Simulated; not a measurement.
Records of electronic-structure calculations.

**Au(100) / 5.25 Å vacuum / Au(100): current against voltage**

The cell holds 24 atoms: 24 Au. Its edges and angles: a = 2.884 Å, b = 2.884 Å, c = 64.111 Å, α = 90.0°, β = 90.0°, γ = 90.0°. It derives from Au. Regions: left lead, 12 atoms (12 Au); right lead, 12 atoms (12 Au). Vacuum lies along c.

| Quantity | Value |
| --- | --- |
| method | plane-wave DFT, PBE, PAW files; density and current solved under bias between two reservoirs (Landauer), atoms on ideal sites (and 2 further levels or steps) |
| program | unnamed code |
| settings of one run | cutoff 420 eV, 7×7×1 k-mesh, Fermi-Dirac occupations, smearing width 0.1 eV, left face Au(100), right face Au(100), gap 5.25 A, plane to plane |
| cost | 2 runs, 67 min in all on 4 threads of Arm Neoverse V1, shared host (the runs of this entry) |
| notes | The program’s warnings: xc potential rough in thin density. On every other k-point the current differs by up to 6.9 % (at 1.5 V), a sign, though no proof, that the mesh serves. Spin-orbit coupling is left out, which matters for Au. |
| conductance at 0 V | 1.9e13 S/m² |
| current density at 0.3 V | 5.58e12 A/m² |
| current density at 0.6 V | 1.13e13 A/m² |
| current density at 1 V | 1.90e13 A/m² |
| current density at 1.5 V | 2.87e13 A/m² |
| current density at 2 V | 3.85e13 A/m² |
| voltage drop at 2 V | 1.95 V |

The junction passes 3.9e13 A/m² at 2 V and has a conductance of 1.9e13 S/m² at 0 V. With 0.020 G0 per surface cell the junction is in the tunnelling regime.

[Hosts, paths, dates, database ids (printed as entryN), source tags and the programs' standing remarks are cut or masked in the printed files.]
